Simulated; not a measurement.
## Simulated STM of Rh(110)-(3x1)-Pb, top site

Wanted: filled- and empty-state images of Rh(110)-(3x1)-Pb, top site.

Program: an electronic-structure code. Level of theory: plane-wave DFT, PBE, built-in PAW, in the first sound run; inputs show where later runs differ. Results are calculated unless marked as measured.

## Step 1: Set-up

The cell holds 16 atoms: 15 Rh and 1 Pb. Its edges and angles: a = 3.800 Å, b = 8.061 Å, c = 25.311 Å, α = 90.0°, β = 90.0°, γ = 90.0°. Vacuum lies along c.

## Step 2: Relaxing the slab

The structure is relaxed first, because levels and dipoles at a surface follow the positions of the outer atoms.

input.yaml reads:

```yaml
crystal:
  lattice:
    - [3.8, 0.0, 0.0]
    - [0.0, 8.0610173055, 0.0]
    - [0.0, 0.0, 25.3110467768]
  atoms:
    - { symbol: Rh, position: [0.0, 0.0, 0.3358217491] }
    - { symbol: Rh, position: [0.0, 0.33333333, 0.3358217491] }
    - { symbol: Rh, position: [0.0, 0.66666667, 0.3358217491] }
    - { symbol: Rh, position: [0.5, 0.16666667, 0.3889014536] }
    - { symbol: Rh, position: [0.5, 0.5, 0.3889014536] }
    - { symbol: Rh, position: [0.5, 0.83333333, 0.3889014536] }
    - { symbol: Rh, position: [0.0, 0.0, 0.4419811582] }
    - { symbol: Rh, position: [0.0, 0.33333333, 0.4419811582] }
    - { symbol: Rh, position: [0.0, 0.66666667, 0.4419811582] }
    - { symbol: Rh, position: [0.5, 0.16666667, 0.4950608627] }
    - { symbol: Rh, position: [0.5, 0.5, 0.4950608627] }
    - { symbol: Rh, position: [0.5, 0.83333333, 0.4950608627] }
    - { symbol: Rh, position: [0.0, 0.0, 0.5481405672] }
    - { symbol: Rh, position: [0.0, 0.33333333, 0.5481405672] }
    - { symbol: Rh, position: [0.0, 0.66666667, 0.5481405672] }
    - { symbol: Pb, position: [0.0, 0.0, 0.6641782509] }
kpoints:
  mp_grid: { grid: [7, 4, 1] }
hamiltonian:
  xc: pbe
scf:
  occupations: { method: fermi_dirac, width: 0.1 }
  convergence: { dr2_threshold: 1.0e-08 }
efield:
  axis: 3
  dipole_correction: true
  ramp_position: 0.97
  ramp_width: 0.06
relax:
  f_tol: 0.015
  max_steps: 90
  constraints: [{ sites: [0, 1, 2, 3, 4, 5] }]
output:
  write_potential: true
  write_density: true
  volumetric_format: npy
```

Run with:

```bash
> dft run input.yaml --threads 4 --pin off --max-ram 6144MiB --backend cpu --events-out ev --progress --plain --runs-dir out
```

Numbers of over 12 decimals in the logs are rounded to 6 here.

What it wrote:

```text
Engine: dft, aarch64-unknown-linux-gnu
Pseudopotentials: kind: paw
Pseudopotential: Rh, paw, valence charge 17, recommended cutoff 420 eV (normal), Rh.paw
Pseudopotential: Pb, paw, valence charge 14, recommended cutoff 420 eV (normal), Pb.paw
Functional definition: PBE
  parameter kappa = 0.804
  parameter beta = 0.066725
  exchange = pbe_x(kappa = kappa, mu = beta*pi^2/3)
  correlation = pbe_c(beta = beta)
Crystal: 16 atoms, lattice volume = 775.325 Å³
Basis set: ecut = 420 eV, 15235 PW (Γ), exchange–correlation on 54×108×360 points (8 copies of the dense FFT grid, shifted against one another)
Bands: 162, of which v1, the nominal top of the filled ones, is band 135 counted from 1 (134 counted from 0)
Symmetry: 4 space group operations
Space group: Pmm2 (ITA 25), of the structure as read, at distance tolerance 9.2e-5 Å
k-points: 12 of 28
Non-local potential: Rh, projectors of the file, l = 0: 3, l = 1: 2, l = 2: 2, l = 3: 1
Non-local potential: Pb, projectors of the file, l = 0: 2, l = 1: 2, l = 2: 2, l = 3: 2
PAW form: soft (Blöchl's): semilocal exchange-correlation on the pseudo side does not see the compensation charge
PAW one-centre angular grid: Rh, 590 points (default); XC on 64 Gauss nodes
PAW one-centre angular grid: Pb, 590 points (default); XC on 64 Gauss nodes
Initial density: superposition of atomic densities (neutral atoms: chi_scale 0, normalization atom), corrected by the library's trained network
Initial wavefunctions: pseudopotential atomic-orbital guess
Functional: x = pbe(κ = 0.804, μ = 0.219515), c = pbe(β = 0.066725)
SCF iter   1: F=—  HF=-107940.447957 eV  |F-HF|=—  |Δ(HF+E_count)|=         —  Δρ=6.74e-3  dr2=1.69e0  ethr=1.77e-3  p=0.156 e·Å  D=3.65e-2 V/Å  ΔV_dip=-0.92 eV  dr2_dipole=6.01e-1  V_vac-E_F(+/−)=3.54/4.47 eV  ⟨swp⟩=7.9  Hψ=8250  notcnv=0  defer=10
efield: sawtooth ramp at fractional position 0.9700 (set: `efield.ramp_position`, or a place that a band, a saddle search or an elastic batch's reference lends), width 0.0600; the density the first Hamiltonian is built on has a dipole p = 0.156 e·Å; the dipole correction subtracts the counter field D = 3.65e-2 V/Å, which shifts the + side's vacuum level by -0.92 eV against the − side's; the planar-averaged density in the ramp window peaks in size at 2.1e-5 e/Å³
preconditioner: auto → LDOS  [metal: Δε(μ)=0.008 eV  Ē_g=5.796 eV  σ=0.100 eV  W_gap=0.02  n_scr=160 (ndim 8)  ℏωp=16.3 eV  f_vac=0.610  D(μ)=30.74/eV (n_scr^D=256)  β→1.0]
SCF iter   2: F=—  HF=-107940.441564 eV  |F-HF|=—  |Δ(HF+E_count)|=   6.39e-3  Δρ=3.50e-3  dr2=5.99e-2  ethr=6.29e-4  p=0.159 e·Å  D=3.72e-2 V/Å  ΔV_dip=-0.94 eV  dr2_dipole=5.92e-6  V_vac-E_F(+/−)=3.70/4.64 eV  ⟨swp⟩=2.1  Hψ=2339  notcnv=0  defer=49
SCF iter   3: F=—  HF=-107940.439576 eV  |F-HF|=—  |Δ(HF+E_count)|=   1.99e-3  Δρ=2.11e-3  dr2=3.65e-2  ethr=2.23e-5  p=0.155 e·Å  D=3.61e-2 V/Å  ΔV_dip=-0.91 eV  dr2_dipole=5.04e-3  V_vac-E_F(+/−)=3.71/4.62 eV  ⟨swp⟩=3.3  Hψ=4586  notcnv=0  defer=49
SCF iter   4: F=—  HF=-107940.435151 eV  |F-HF|=—  |Δ(HF+E_count)|=   4.43e-3  Δρ=5.52e-4  dr2=2.89e-3  ethr=1.36e-5  p=0.155 e·Å  D=3.61e-2 V/Å  ΔV_dip=-0.91 eV  dr2_dipole=4.26e-4  V_vac-E_F(+/−)=3.73/4.64 eV  ⟨swp⟩=2.2  Hψ=2737  notcnv=0  defer=49
SCF iter   5: F=—  HF=-107940.435138 eV  |F-HF|=—  |Δ(HF+E_count)|=   1.27e-5  Δρ=1.96e-4  dr2=4.66e-4  ethr=1.08e-6  p=0.154 e·Å  D=3.59e-2 V/Å  ΔV_dip=-0.91 eV  dr2_dipole=2.90e-5  V_vac-E_F(+/−)=3.74/4.65 eV  ⟨swp⟩=1.2  Hψ=1932  notcnv=0  defer=49
SCF iter   6: F=—  HF=-107940.435125 eV  |F-HF|=—  |Δ(HF+E_count)|=   1.26e-5  Δρ=6.48e-5  dr2=5.97e-5  ethr=1.73e-7  p=0.153 e·Å  D=3.58e-2 V/Å  ΔV_dip=-0.91 eV  dr2_dipole=1.15e-8  V_vac-E_F(+/−)=3.74/4.65 eV  ⟨swp⟩=2.0  Hψ=2806  notcnv=0  defer=49
SCF iter   7: F=—  HF=-107940.434727 eV  |F-HF|=—  |Δ(HF+E_count)|=   3.98e-4  Δρ=1.65e-5  dr2=3.56e-6  ethr=2.22e-8  p=0.153 e·Å  D=3.57e-2 V/Å  ΔV_dip=-0.90 eV  dr2_dipole=5.75e-8  V_vac-E_F(+/−)=3.75/4.65 eV  ⟨swp⟩=2.1  Hψ=2850  notcnv=0  defer=49
SCF iter   8: F=—  HF=-107940.434262 eV  |F-HF|=—  |Δ(HF+E_count)|=   4.64e-4  Δρ=6.91e-6  dr2=7.95e-7  ethr=1.32e-9  p=0.153 e·Å  D=3.57e-2 V/Å  ΔV_dip=-0.90 eV  dr2_dipole=6.32e-9  V_vac-E_F(+/−)=3.75/4.65 eV  ⟨swp⟩=2.0  Hψ=2932  notcnv=0  defer=46
SCF iter   9: F=—  HF=-107940.434263 eV  |F-HF|=—  |Δ(HF+E_count)|=   7.13e-7  Δρ=2.86e-6  dr2=9.81e-8  ethr=2.95e-10  p=0.153 e·Å  D=3.57e-2 V/Å  ΔV_dip=-0.90 eV  dr2_dipole=3.62e-13  V_vac-E_F(+/−)=3.75/4.65 eV  ⟨swp⟩=2.2  Hψ=2760  notcnv=0  defer=46
SCF iter  10: F=—  HF=-107940.434263 eV  |F-HF|=—  |Δ(HF+E_count)|=   1.41e-7  Δρ=1.19e-6  dr2=1.57e-8  ethr=3.65e-11  p=0.153 e·Å  D=3.57e-2 V/Å  ΔV_dip=-0.90 eV  dr2_dipole=4.31e-10  V_vac-E_F(+/−)=3.75/4.65 eV  ⟨swp⟩=2.2  Hψ=2792  notcnv=0  defer=46
SCF iter  11: F=-107940.434263 eV  HF=-107940.434263 eV  |F-HF|=1.63e-8  |Δ(HF+E_count)|=   5.26e-8  Δρ=4.01e-7  dr2=1.85e-9  ethr=3.72e-12  p=0.153 e·Å  D=3.57e-2 V/Å  ΔV_dip=-0.90 eV  dr2_dipole=2.38e-14  V_vac-E_F(+/−)=3.75/4.65 eV  ⟨swp⟩=9.0  Hψ=13019  notcnv=0
SCF 1 converged in 11 iterations: F = -107940.434263 eV  dr2 = 1.85e-9
  greatest PAW one-centre occupation: 1.000 electrons in one spin orbital (limit 2), on the Rh atom at site 8 (counted from 0), in its partial waves of l = 0
relax step   1: F+E_penalty+E_count = -107940.43426342 eV  Δ(F+E_penalty+E_count) = +0.000e0 eV  max|allowed force component| = 1.582e0 eV/Å  Δτ_max = 0.0000 Å  (11 SCF iters, accepted)
Initial density: handed on by an earlier stage of this run
Initial wavefunctions: those handed on with the density
iter 1 solved again at ethr=1.24e-4 eV; its pass at ethr=3.10e-3 eV (dr2=3.33e-1 eV) is discarded
SCF iter   1: F=—  HF=-107940.870583 eV  |F-HF|=—  |Δ(HF+E_count)|=         —  Δρ=6.10e-3  dr2=3.33e-1  ethr=1.24e-4  p=0.153 e·Å  D=3.57e-2 V/Å  ΔV_dip=-0.90 eV  dr2_dipole=5.34e-3  V_vac-E_F(+/−)=3.75/4.65 eV  ⟨swp⟩=1.2  Hψ=7479  notcnv=0  defer=39
efield: sawtooth ramp at fractional position 0.9700 (set: `efield.ramp_position`, or a place that a band, a saddle search or an elastic batch's reference lends), width 0.0600; the density the first Hamiltonian is built on has a dipole p = 0.153 e·Å; the dipole correction subtracts the counter field D = 3.57e-2 V/Å, which shifts the + side's vacuum level by -0.90 eV against the − side's; the planar-averaged density in the ramp window peaks in size at 4.8e-6 e/Å³
preconditioner: auto → LDOS  [metal: Δε(μ)=0.009 eV  Ē_g=5.868 eV  σ=0.100 eV  W_gap=0.02  n_scr=160 (ndim 8)  ℏωp=16.3 eV  f_vac=0.613  D(μ)=29.95/eV (n_scr^D=252)  β→1.0]
[...]
relax step   4: F+E_penalty+E_count = -107941.02489521 eV  Δ(F+E_penalty+E_count) = -2.371e-2 eV  max|allowed force component| = 2.767e-1 eV/Å  Δτ_max = 0.1116 Å  (10 SCF iters, accepted)
[...]
relax step   5: F+E_penalty+E_count = -107941.02875828 eV  Δ(F+E_penalty+E_count) = -3.863e-3 eV  max|allowed force component| = 5.588e-2 eV/Å  Δτ_max = 0.0205 Å  (9 SCF iters, accepted)
SCF iter   1: F=—  HF=-107941.030163 eV  |F-HF|=—  |Δ(HF+E_count)|=         —  Δρ=3.76e-4  dr2=7.79e-4  ethr=8.68e-6  p=0.115 e·Å  D=2.69e-2 V/Å  ΔV_dip=-0.68 eV  dr2_dipole=1.79e-5  V_vac-E_F(+/−)=3.89/4.57 eV  ⟨swp⟩=2.0  Hψ=3437  notcnv=0  defer=46
efield: sawtooth ramp at fractional position 0.9700 (set: `efield.ramp_position`, or a place that a band, a saddle search or an elastic batch's reference lends), width 0.0600; the density the first Hamiltonian is built on has a dipole p = 0.115 e·Å; the dipole correction subtracts the counter field D = 2.69e-2 V/Å, which shifts the + side's vacuum level by -0.68 eV against the − side's; the planar-averaged density in the ramp window peaks in size at 5.5e-6 e/Å³
preconditioner: auto → LDOS  [metal: Δε(μ)=0.019 eV  Ē_g=5.916 eV  σ=0.100 eV  W_gap=0.05  n_scr=160 (ndim 8)  ℏωp=16.3 eV  f_vac=0.618  D(μ)=29.02/eV (n_scr^D=252)  β→1.0]
SCF iter   2: F=—  HF=-107941.030090 eV  |F-HF|=—  |Δ(HF+E_count)|=   7.36e-5  Δρ=1.54e-4  dr2=1.73e-4  ethr=2.90e-7  p=0.116 e·Å  D=2.70e-2 V/Å  ΔV_dip=-0.68 eV  dr2_dipole=4.76e-6  V_vac-E_F(+/−)=3.89/4.57 eV  ⟨swp⟩=2.0  Hψ=3037  notcnv=0  defer=48
SCF iter   3: F=—  HF=-107941.030085 eV  |F-HF|=—  |Δ(HF+E_count)|=   4.32e-6  Δρ=6.35e-5  dr2=5.19e-5  ethr=6.42e-8  p=0.115 e·Å  D=2.69e-2 V/Å  ΔV_dip=-0.68 eV  dr2_dipole=3.91e-6  V_vac-E_F(+/−)=3.89/4.57 eV  ⟨swp⟩=2.0  Hψ=3036  notcnv=0  defer=48
SCF iter   4: F=—  HF=-107941.029698 eV  |F-HF|=—  |Δ(HF+E_count)|=   3.87e-4  Δρ=1.97e-5  dr2=2.67e-6  ethr=1.93e-8  p=0.115 e·Å  D=2.69e-2 V/Å  ΔV_dip=-0.68 eV  dr2_dipole=3.33e-8  V_vac-E_F(+/−)=3.89/4.57 eV  ⟨swp⟩=2.0  Hψ=2731  notcnv=0  defer=48
SCF iter   5: F=—  HF=-107941.029225 eV  |F-HF|=—  |Δ(HF+E_count)|=   4.73e-4  Δρ=6.45e-6  dr2=6.50e-7  ethr=9.91e-10  p=0.115 e·Å  D=2.69e-2 V/Å  ΔV_dip=-0.68 eV  dr2_dipole=5.81e-9  V_vac-E_F(+/−)=3.89/4.57 eV  ⟨swp⟩=2.1  Hψ=2966  notcnv=0  defer=48
SCF iter   6: F=—  HF=-107941.029226 eV  |F-HF|=—  |Δ(HF+E_count)|=   9.42e-7  Δρ=2.29e-6  dr2=6.64e-8  ethr=2.42e-10  p=0.115 e·Å  D=2.70e-2 V/Å  ΔV_dip=-0.68 eV  dr2_dipole=8.97e-12  V_vac-E_F(+/−)=3.89/4.57 eV  ⟨swp⟩=2.2  Hψ=2867  notcnv=0  defer=48
SCF iter   7: F=-107941.029227 eV  HF=-107941.029227 eV  |F-HF|=2.65e-8  |Δ(HF+E_count)|=   2.40e-7  Δρ=6.22e-7  dr2=5.26e-9  ethr=3.72e-12  p=0.116 e·Å  D=2.70e-2 V/Å  ΔV_dip=-0.68 eV  dr2_dipole=3.30e-10  V_vac-E_F(+/−)=3.89/4.57 eV  ⟨swp⟩=8.2  Hψ=14209  notcnv=0
SCF 6 converged in 7 iterations: F = -107941.029227 eV  dr2 = 5.26e-9
relax step   6: F+E_penalty+E_count = -107941.02922661 eV  Δ(F+E_penalty+E_count) = -4.683e-4 eV  max|allowed force component| = 4.421e-3 eV/Å  Δτ_max = 0.0045 Å  (7 SCF iters, accepted)
NSCF: frozen V_eff on 12 k-points
the band table was solved once a step of the walk had ended and its energy, with any forces and stress, was formed, with the checks that follow a solve (8696 applications of the Hamiltonian). They found nothing against the state; the energy, forces and stress were not computed again (output.eigenvalues in the input reference)
WARN: The input density's exchange-correlation potential varies sharply where the density is thin. Do not read a vacuum level from v_tot or v_xc, or from such a field of the output density. On a cell that repeats whose density bears no net charge and no dipole along the vacuum's axis use v_es (v_loc + v_h of the components); under efield.dipole_correction with no amplitude use v_es + v_field, which holds any external [...]
SCF converged after 7 iterations
Free energy (F): -107941.029227 eV
Harris-Foulkes:  -107941.029227 eV  (|F-HF|=2.65e-8)
Internal energy: -107940.080433 eV  (E = F + TS)
E sigma→0 (E₀):  -107940.554830 eV
Entropy (-TS):   -0.948793 eV (-59.300 meV/atom)
Fermi energy:    3.423351 eV
Dipole field:    D = 0.026970 V/Å  (p = 0.115559 e·Å, saw-weighted, corrected)
Work function:   Φ+ = 3.8875 eV   Φ− = 4.5701 eV
Levels:          The Fermi level and band energies are counted from a zero that moves with the ramp; work functions are not
--- Per-component energies (eV) ---
  E_band       = -6158.974287
  E_kinetic    = 8871.653469
  E_local      = -473260.002073  (includes V_loc(G=0)·N_el)
  E_nonlocal   = 5687.120233
  E_hartree    = 230617.030542
  E_xc         = -3532.576777
  E_vxc        = -4287.733643  (∫ρ·V_xc dr)
  E_paw        = -64216.559369  (= ΣΔE_a)
  E_vpaw       = -4412.775583  (= ΣTr[D̂ρ^β])
  E_aug_tail   = 0.012957  (compensation charges beyond the density's cutoff)
  E_efield     = 0.001558  (sawtooth field / dipole correction)
  E_vefield    = 8.713727  (∫n·V_field dr)
  E_ewald      = 187893.239026
  E_smearing   = -0.948793  (= −TS)
  E_closure    = -0.000000  (closes the sum)
  Σ components = -107941.029227   (vs F -107941.029227, Δ=0.00e0)
--- Forces (eV/Å), atoms counted from 1 ---
  atom   1  Rh     0.00000000     0.00000000     0.52670247
  atom   2  Rh     0.00000000     0.01062112     0.82881904
  atom   3  Rh     0.00000000    -0.01062112     0.82881904
  atom   4  Rh     0.00000000     0.05456870    -0.73458260
  atom   5  Rh     0.00000000    -0.00000000    -0.71385215
  atom   6  Rh     0.00000000    -0.05456870    -0.73458260
  atom   7  Rh     0.00000000    -0.00000000    -0.00260028
  atom   8  Rh     0.00000000     0.00130535    -0.00100529
  atom   9  Rh     0.00000000    -0.00130535    -0.00100529
  atom  10  Rh     0.00000000    -0.00195224     0.00091864
  atom  11  Rh     0.00000000     0.00000000     0.00442050
  atom  12  Rh     0.00000000     0.00195224     0.00091864
  atom  13  Rh     0.00000000    -0.00000000    -0.00066466
  atom  14  Rh     0.00000000     0.00233407    -0.00271704
  atom  15  Rh     0.00000000    -0.00233407    -0.00271704
  atom  16  Pb     0.00000000     0.00000000     0.00311766
  max |Σ_I F_I| component: 1.10e-5 eV/Å
--- Band table (eV; the first three rows and the last of 12) ---
  k-point 0: bands = [... 131 lower, 3.3433, 3.4629, 3.4646, 3.4934, 3.6187, 3.6338, 3.7145, 3.7379, ... 23 higher]
  k-point 1: bands = [... 131 lower, 3.2765, 3.3010, 3.3593, 3.4218, 3.5020, 3.5616, 3.6784, 3.7566, ... 23 higher]
  k-point 2: bands = [... 131 lower, 3.1904, 3.2694, 3.3386, 3.3595, 3.4607, 3.4760, 3.7000, 3.7238, ... 23 higher]
  k-point 11: bands = [... 131 lower, 3.0448, 3.2008, 3.3743, 3.4151, 3.4768, 3.5010, 3.6422, 3.7492, ... 23 higher]
--- Relaxed structure (6 steps of the walk, 6 accepted, 0 SCFs on fresh bases) ---
  F+E_penalty+E_count = -107941.02922661 eV   max|allowed force component| = 4.421e-3 eV/Å
  atoms:
    - { symbol: Rh, position: [0.0, 0.0, 0.335822] }
    - { symbol: Rh, position: [0.0, 0.333333, 0.335822] }
    - { symbol: Rh, position: [0.0, 0.666667, 0.335822] }
    - { symbol: Rh, position: [0.5, 0.166667, 0.3889014536] }
    - { symbol: Rh, position: [0.5, 0.500000, 0.3889014536] }
    - { symbol: Rh, position: [0.5, 0.83333333, 0.3889014536] }
    - { symbol: Rh, position: [0.0, -5.503248308647297e-19, 0.438824] }
    - { symbol: Rh, position: [0, 0.333613, 0.441025] }
    - { symbol: Rh, position: [0, 0.666387, 0.441025] }
    - { symbol: Rh, position: [0.5, 0.165145, 0.498052] }
    - { symbol: Rh, position: [0.5, 0.500000, 0.499002] }
    - { symbol: Rh, position: [0.5, 0.834855, 0.498052] }
    - { symbol: Rh, position: [0.0, -3.3722397271515226e-19, 0.546206] }
    - { symbol: Rh, position: [0, 0.334173, 0.546084] }
    - { symbol: Rh, position: [0, 0.665827, 0.546084] }
    - { symbol: Pb, position: [0.0, -3.0323347655210775e-18, 0.646781] }
```

The job ended after 5.3 min (4 threads of Arm Neoverse V1, shared host; peak memory 2.9 GiB).

Step by step:

```
step  energy less that of the first step (eV)  largest force component (eV/Å)
   1                                   0.0000                          1.5817
   2                                  -0.4125                          1.2413
   3                                  -0.5669                          0.7956
   4                                  -0.5906                          0.2767
   5                                  -0.5945                          0.0559
   6                                  -0.5950                          0.0044
```

The run keeps the 4 symmetry operations that it works with, so distortions that break them were not tested.

The atoms that moved most (Å):

```
atom     dx      dy      dz  length
Pb16  0.000   0.000  -0.440   0.440
Rh11  0.000   0.000   0.100   0.100
 Rh7  0.000   0.000  -0.080   0.080
Rh10  0.000  -0.012   0.076   0.077
Rh12  0.000   0.012   0.076   0.077
Rh15  0.000  -0.007  -0.052   0.052
Rh14  0.000   0.007  -0.052   0.052
Rh13  0.000   0.000  -0.049   0.049
```

This step gave:

```
energy at zero smearing        : -107940.5548 eV
work function, upper face      : 3.887 eV
work function, lower face      : 4.570 eV
dipole along the normal        : 0.1156 e·Å
step between the vacuum levels : -0.6826 eV
```

The relaxation took 6 steps and lowered the energy by 0.59 eV; the largest force on the free atoms ends at 0.0044 eV/Å.

The work function of the upper face is 3.89 eV.

[end of part 1 of 3]

[Logs are printed without paths, hosts, clocks, repeated set-up lines and the standing remarks that a program may print on its own settings, such as how far it seeks lower states.]

[Hosts, paths, dates, database ids (printed as entryN), source tags and the programs' standing remarks are cut or masked in the printed files.]
